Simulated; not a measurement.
# Random rutile alloy of SiO2 and TiO2 (480 atoms): from LDA to hybrid functionals, part 3 of 3

What does exact exchange change in random rutile alloy of SiO2 and TiO2 (480 atoms)?

Kohn-Sham DFT, PBE, PAW (set soft_2), plane waves.

The cell: 133 Si, 320 O and 27 Ti. The host structure and its lattice constant were typed by rule, without a check against the phase diagram. The Brillouin zone is sampled at Γ only, in a cell whose shortest periodic width is 14 Å.

So far. Step 8 (Functional PBEsol): Forces differ from the reference by 54 meV/Å r.m.s., 3.6 % of their size; the pressure by -7.1 GPa and the gap by -0.074 eV. Step 9 (Functional B3LYP): Forces differ from the reference by 96 meV/Å r.m.s., 6.4 % of their size; the pressure by -4.6 GPa and the gap by +2.2 eV. It took 3 min and 23 cycles; the reference's time can't be set against it, since the two runs asked for unlike analyses.

### 10. Functional PBE0, support functions

PBE0 mixes in a quarter of exact exchange at all ranges. Besides, the program derives a nominal cutoff of 464 eV for this run, against the reference's 420 and the basis becomes support functions.

This step: Kohn-Sham DFT, PBE0, PAW (set soft_2), localised support functions (medium).

input.yaml

```yaml
crystal:
  lattice:
    - [16.996, 0.0, 0.0]
    - [0.0, 16.996, 0.0]
    - [0.0, 0.0, 13.573]
  atoms:
    [... the 480 atom lines of step 2 ...]
kpoints:
  mp_grid: { grid: [1, 1, 1] }
hamiltonian:
  xc: pbe0
scf:
  occupations: { method: fixed }
  eigensolver: { kind: { support_functions: { accuracy: medium } } }
  max_iter: 150
output:
  forces: true
  stress: true
  populations: true
  dos:
    method: { smearing: { sigma: 0.08 } }
    de: 0.1
    projected: { site_lists: { O: [O], Si: [Si], Ti: [Ti] } }
```

The run is started by

```console
$ dft run input.yaml --threads 32 --pin off --max-ram 143360MiB --backend cuda --events-out ev --progress --plain --runs-dir out
```

Numbers of over 12 decimals in the logs are rounded to 6 here.

What it wrote:

```text
[...]
GPU FFT provider: cuFFT
GPU libraries: cuBLAS 13.8.1, cuFFT 12.4.0, cuSOLVER 12.3.2
[...]
Crystal: 480 atoms, lattice volume = 3920.751 Å³
Basis set: ecut = 464 eV, 89015 PW (Γ), exchange–correlation on 240×240×240 points (8 copies of the dense FFT grid, shifted against one another)
Bands: 1666, of which v1, the nominal top of the filled ones, is band 1388 counted from 1 (1387 counted from 0)
Symmetry: 1 space group operations
k-points: 1
[...]
GPU buffer pool allocated for 1728000 grid points (all kernels)
[...]
Frozen-core exchange: fock
SCF iter   1: F=—  HF=-334154.410095 eV  |F-HF|=—  |Δ(HF+E_count)|=         —  Δρ=1.61e-1  dr2=1.27e3  ethr=1.00e-1
[...]
SCF iter  14: F=—  HF=-334151.099385 eV  |F-HF|=—  |Δ(HF+E_count)|=   3.98e-5  Δρ=6.13e-6  dr2=1.19e-6  ethr=9.54e-11  κ⁻¹=8.4e-6(r=8)
SCF iter  15: F=-334151.099393 eV  HF=-334151.099393 eV  |F-HF|=1.59e-7  |Δ(HF+E_count)|=   7.55e-6  Δρ=1.99e-6  dr2=2.04e-7  ethr=4.28e-11
[...]
SCF 1 converged in 15 iterations: F = -334151.175984 eV  dr2 = 2.04e-7
[...]
SCF converged after 15 iterations
[...]
Free energy (F): -334151.175984 eV
Frozen-core exchange: fock
[...]
Internal energy: -334151.175984 eV  (E = F + TS)
E sigma→0 (E₀):  -334151.175984 eV
Fermi energy:    8.694506 eV
[...]
E_exx,outside = 0.000036  (E_exx less half of what E_band holds of it)
[...]
Σ components = -334151.175984   (vs F -334151.175984, Δ=0.00e0)
--- Forces (eV/Å), atoms counted from 1 ---
[... 480 lines of forces left out ...]
  max |Σ_I F_I| component: 2.64e-3 eV/Å
--- Stress (GPa, compression-positive) ---
        4.123943      -0.147839      -0.054269
       -0.147841       3.922066      -0.075783
       -0.054268      -0.075783       4.779149
  P = ⅓ Tr σ = 4.2751 GPa (42.751 kbar)
--- Band table (eV) ---
[... left out ...]
[...]
--- Löwdin populations: 480 sites ---
  site symbol       q [e]
[... 480 lines, one an atom, left out ...]
  spilling = 0.010224 (of n_electrons = 2776.000000)
```

It took 5.1 min on 1 × NVIDIA GB200 with 32 threads of Arm Neoverse V2, shared host; peak memory 8.1 GiB.

That memory is the host's; the program planned up to 99.7 GiB on the GPU.

Keys that differ from the reference: hamiltonian.xc = "pbe0", support_functions.accuracy = "medium" and scf.max_iter = 150.

Forces differ from the reference by 82 meV/Å r.m.s., 5.4 % of their size; the pressure by -11 GPa and the gap by +2.7 eV. It took 5.1 min and 15 cycles; the reference's time can't be set against it, since the two runs asked for unlike analyses. The two runs also began from different starting densities, which bears on cycles and time. Against plane waves with the same functional the forces differ by 1.4 meV/Å r.m.s.

### 11. The ladder side by side

Each row is set against the plane-wave reference (Kohn-Sham DFT, PBE, PAW (set soft_2), plane waves; r.m.s. force component 1.51 eV/Å). Times are for 1 × NVIDIA GB200 with 32 threads of Arm Neoverse V2, shared host. The reference's time includes grids, which some other runs skip.

| run | Δ force, r.m.s. (meV/Å) | share of r.m.s. force (%) | Δ pressure (GPa) | Δ gap (eV) | cycles | time | host memory (GiB) |
| --- | --- | --- | --- | --- | --- | --- | --- |
| reference | - | - | - | - | 10 | 7.1 s | 2.4 |
| functional HSE06 | 82.0 | 5.43 | -10.8 | 1.90 | 22 | 3.3 min | 38 |
| functional r2SCAN (500 eV) | 78.4 | 5.19 | -8.56 | 0.507 | 10 | 8.3 s | 2.9 |
| functional LDA | 97.4 | 6.45 | -14.7 | -0.149 | 10 | 5.5 s | 2.3 |
| functional HSE06, support functions | 81.9 | 5.42 | -10.8 | 1.90 | 15 | 53 s | 5.3 |
| functional PBE0 | 82.4 | 5.45 | -10.8 | 2.68 | 22 | 3 min | 39 |
| functional PBEsol | 54.2 | 3.59 | -7.13 | -0.0737 | 11 | 5.5 s | 2.6 |
| functional B3LYP | 96.5 | 6.39 | -4.61 | 2.17 | 23 | 3 min | 38 |
| functional PBE0, support functions | 82.2 | 5.45 | -10.9 | 2.68 | 15 | 5.1 min | 8.1 |

### 12. The reference in detail

The comparisons rest on this run, so its electronic structure is set out here.

Length of the force by element:

```
element  coordination  atoms  mean length of the force (eV/Å)  spread  least  most
      O           all    320                             2.40    1.92  0.168  6.75
     Si           all    133                             1.04   0.445  0.166  2.37
     Ti           all     27                             1.69   0.696  0.276  3.14
```

Löwdin charges by element (they lack the spilled electrons, 0.058 e an atom on average):

| element | coordination | atoms | mean charge (e) | spread | least | most |
| --- | --- | --- | --- | --- | --- | --- |
| O | all | 320 | -0.694 | 0.0283 | -0.723 | -0.589 |
| Si | all | 133 | 1.61 | 0.0081 | 1.59 | 1.63 |
| Ti | all | 27 | 1.32 | 0.0199 | 1.27 | 1.35 |

Charge against the make-up of the first shell:

```csv
Ti neighbours of O,atoms,mean charge (e)
0,179,-0.714
1,120,-0.675
2,21,-0.627
```

Density of states as counts of states in windows of 1 eV (from the Fermi level), total and some projections:

```csv
from (eV),to (eV),total,O p,Ti d,Si p
-10,-9,102.1,65.1,1.5,5.5
-9,-8,100.9,66.7,2.4,8.7
-8,-7,143.6,102.6,4.7,24.4
-7,-6,183.7,136.2,6.4,27.6
-6,-5,215.9,168.2,10.3,23.1
-5,-4,245.2,202.4,11.1,18.2
-4,-3,286.6,257.2,8.1,8.2
-3,-2,272.9,252.8,6.3,3.9
-2,-1,284.9,273.3,2.9,1.9
-1,0,65.3,63.7,0.3,0.4
0,1,0.5,0.5,0.0,0.0
1,2,0.0,0.0,0.0,0.0
2,3,27.8,2.1,22.3,0.5
3,4,99.9,14.7,78.6,1.9
4,5,34.5,6.9,25.6,0.6
```

The curve was stored every 0.100 eV, coarse against its broadening of 0.08 eV, so these counts are rough.

With fixed occupations the program's Fermi level is the highest filled level; weight inside the gap is the broadening of levels at its edges.

Between -26 and -10 eV lie 658 more states.

The stored curve holds about 2560 of the 2776 electrons; the rest, give or take the few that broadening carries across the Fermi level, lie in deeper levels below its range.

Not all projections were asked for or kept, so they needn't add up to the total.

The levels nearest the highest filled one (over half full), pooled over k-points and spins:

```csv
level less the highest filled one (eV),occupation
-0.451,2
-0.424,2
-0.358,2
-0.348,2
-0.336,2
0,2
2.43,0
2.63,0
2.68,0
2.73,0
2.77,0
2.81,0
```

Mean Löwdin charges: O -0.69, Si +1.61, Ti +1.32 e (they miss 1.00 % of the electrons, so they add up to more than the cell's charge). The charge on O changes by +0.042 e for each Ti neighbour that takes the place of another kind, on average. The largest share in the top eV of filled states is O p (98 % of the projected weight), and in the lowest eV of empty states Ti d (82 % of the projected weight).

### 13. Distances and neighbours

Bonds and neighbours are counted at the geometry of the runs.

Density 4.30 g/cm³, 8.168 Å³ an atom.

Pair distribution functions g(r), in bins of 0.2 Å:

```
r (Å)  total   O-O  O-Si  O-Ti  Si-Si  Si-Ti  Ti-Ti
 1.70   1.91  0.00  4.28  4.32   0.00   0.00   0.00
 1.90   2.09  0.00  4.71  4.64   0.00   0.00   0.00
 2.10   0.00  0.00  0.00  0.00   0.00   0.00   0.00
 2.30   0.40  0.90  0.00  0.00   0.00   0.00   0.00
 2.50   2.33  5.26  0.00  0.00   0.00   0.00   0.00
 2.70   1.18  2.00  0.00  0.00   2.58   2.95   1.16
 2.90   0.00  0.00  0.00  0.00   0.00   0.00   0.00
 3.10   0.63  1.02  0.39  0.45   0.00   0.00   0.00
 3.30   2.27  0.00  3.31  3.25   7.16   7.28   6.68
 3.50   0.28  0.62  0.00  0.00   0.00   0.00   0.00
 3.70   1.23  0.50  2.26  2.27   0.00   0.00   0.00
 3.90   0.21  0.00  0.48  0.47   0.00   0.00   0.00
 4.10   1.10  1.21  1.25  1.29   0.08   0.15   0.00
 4.30   1.84  1.04  2.59  2.56   2.08   2.02   2.13
 4.50   1.23  2.76  0.00  0.00   0.00   0.00   0.00
 4.70   0.64  1.43  0.00  0.00   0.00   0.00   0.00
 4.90   0.40  0.10  0.75  0.77   0.24   0.25   0.17
 5.10   1.65  1.44  0.81  0.79   5.85   5.88   5.88
 5.30   1.66  1.33  2.38  2.33   0.14   0.05   0.15
 5.50   0.38  0.36  0.35  0.39   0.53   0.60   0.58
 5.70   0.53  0.00  1.19  1.19   0.00   0.00   0.00
 5.90   0.75  1.58  0.01  0.01   0.42   0.46   0.00
 6.10   0.36  0.64  0.01  0.01   0.65   0.69   0.70
 6.30   1.96  0.48  3.92  3.90   0.00   0.00   0.00
 6.50   1.58  2.43  0.86  0.88   1.15   0.93   1.39
 6.70   0.65  1.16  0.11  0.13   0.75   0.84   1.36
 6.90   1.73  1.08  1.61  1.58   4.88   4.86   4.62
 7.10   0.49  1.10  0.00  0.00   0.00   0.00   0.00
```

Bonds by pair of elements; cutoffs follow the first minimum of g(r), held within bounds set by covalent radii, and pairs that aren't listed don't count as bonded:

```csv
pair A-B,cutoff (Å),bonds,mean length (Å),spread (Å),shortest (Å),B about A,A about B
O-Si,2.16,798,1.80,0.036,1.72,2.49,6
O-Ti,2.64,162,1.81,0.039,1.72,0.506,6
```

How many atoms have how many bonded neighbours:

```csv
element,mean,3,6
O,3,320,0
Si,6,0,133
Ti,6,0,27
```

Oxygen atoms by the number of network formers (Si, P, Ge, B, Al, As, Ga) bound to them:

```
network formers bound to O  O atoms  per cent
                         0        0         0
                         1       21       6.6
                         2      120      37.5
                         3      179      55.9
```

Network units: each former by its oxygen neighbours and how many of them bridge to another former:

```csv
former,O neighbours,bridging O,atoms
Si,6,4,1
Si,6,5,19
Si,6,6,113
```

Rings of the network by King's shortest-path rule, up to 12 atoms, one path for each pair of neighbours; H, halogens, alkali and alkaline-earth atoms are left out, and the last column divides by all other atoms, bonded or not:

```csv
ring size (atoms),rings,per network atom
4,160,0.333
6,640,1.33
8,458,0.954
```

First main peaks of g(r), for some of the pairs, lie near 2.59 Å (O-O), 1.80 Å (O-Si) and 1.81 Å (O-Ti). By these cutoffs all O atoms have 3, all Si atoms have 6 and all Ti atoms have 6 bonded neighbours. Counting bonds to Si alone, not to Ti, 38 % of the oxygens join two of these atoms and 7 % one; 56 % join three. The commonest Si unit has 6 oxygens, 6 of them shared with other formers (113 of 133 atoms). Rings of 6 atoms are the most common (51 % of those counted); sizes run from 4 to 8.

The surroundings of O159, which bears the longest force, nearest first, numbered as they follow in the input and with coordinates relative to it.

| atom | x | y | z | distance (Å) | bonds | Löwdin charge (e) | Fx | Fy | Fz (eV/Å) |
| --- | --- | --- | --- | --- | --- | --- | --- | --- | --- |
| O159 | 0.00 | 0.00 | 0.00 | 0.00 | 3 | -0.59 | -4.61 | -4.90 | 0.53 |
| Ti152 | 0.80 | 0.81 | -1.33 | 1.75 | 6 | 1.27 | 1.89 | 0.33 | 0.68 |
| Ti158 | 0.83 | 0.81 | 1.37 | 1.80 | 6 | 1.27 | 0.63 | 0.24 | 0.66 |
| Si157 | -1.31 | -1.32 | 0.05 | 1.86 | 6 | 1.59 | -0.02 | 0.53 | -0.80 |
| O160 | 1.63 | 1.64 | 0.04 | 2.31 | 3 | -0.59 | 4.51 | 4.35 | -1.04 |
| O155 | -0.48 | 2.11 | -1.33 | 2.54 | 3 | -0.68 | -3.04 | 3.40 | 0.03 |
| O161 | -0.44 | 2.10 | 1.38 | 2.55 | 3 | -0.68 | -4.26 | 3.82 | -0.09 |
| O125 | -0.46 | -2.14 | -1.32 | 2.56 | 3 | -0.71 | -0.63 | 0.39 | -0.07 |
| O131 | -0.46 | -2.12 | 1.39 | 2.58 | 3 | -0.67 | 1.93 | -2.37 | -3.53 |
| O36 | -2.13 | -0.46 | -1.37 | 2.58 | 3 | -0.71 | 0.65 | -0.83 | 1.01 |
| O42 | -2.11 | -0.47 | 1.40 | 2.58 | 3 | -0.66 | -2.19 | 1.89 | -3.83 |
| O162 | 2.14 | -0.48 | 1.40 | 2.60 | 3 | -0.63 | 0.95 | -1.05 | -4.17 |
| O156 | 2.19 | -0.49 | -1.34 | 2.61 | 3 | -0.71 | 0.81 | -1.20 | 0.05 |
| O153 | -0.02 | 0.02 | -2.67 | 2.67 | 3 | -0.59 | -4.09 | -4.76 | -1.11 |
| O165 | 0.03 | -0.02 | 2.73 | 2.73 | 3 | -0.64 | 0.02 | 0.08 | 4.12 |

The column of bonds counts only the pairs O-Si within 2.16 Å, O-Ti within 2.64 Å; other neighbours, such as metal atoms beside each other in a compound, aren't counted, and periodic images can show an atom twice.

### 14. Outcome

| Item | Value |
| --- | --- |
| free energy per atom | -695.9454 eV/atom |
| density | 4.298 g/cm³ |
| pressure | 15.13 GPa |
| r.m.s. force component | 1.51 eV/Å |
| gap (highest filled to lowest empty level) | 2.429 eV |
| wall time of the 9 DFT runs | 16 min |

In words: In order of size, the gap is 2.28 eV (LDA), 2.35 eV (PBEsol), 2.43 eV (PBE), 2.94 eV (r2SCAN), 4.33 eV (HSE06), 4.59 eV (B3LYP) and 5.11 eV (PBE0). Among the changes of functional, dispersion, potentials or spin set against this reference that can be judged, functional LDA moves the forces most, by 97 meV/Å r.m.s. (6.4 %). Left aside here: functional HSE06, support functions (82 meV/Å) and functional PBE0, support functions (82 meV/Å). The gap changes by +1.90 eV with HSE06.

The highest filled and lowest empty levels differ by 2.43 eV at Γ alone; the mesh holds the band edges only if they fold onto it, so the gap at this level can be narrower or closed, while semilocal functionals tend to narrow gaps against experiment. Counting bonds as in the table, all O atoms have 3, all Si atoms have 6 and all Ti atoms have 6 bonded neighbours.

Caveats: The geometry was built by rule, was displaced at random and isn't relaxed at this level: its force components are 1.5 eV/Å r.m.s. The pressure of 15 GPa belongs to a cell and atoms that aren't relaxed at this level.

[Logs are printed without paths, hosts, clocks, repeated set-up lines and the standing remarks that a program may print on its own settings, such as how far it seeks lower states.]

[Hosts, paths, dates, database ids (printed as entryN), source tags and the programs' standing remarks are cut or masked in the printed files.]
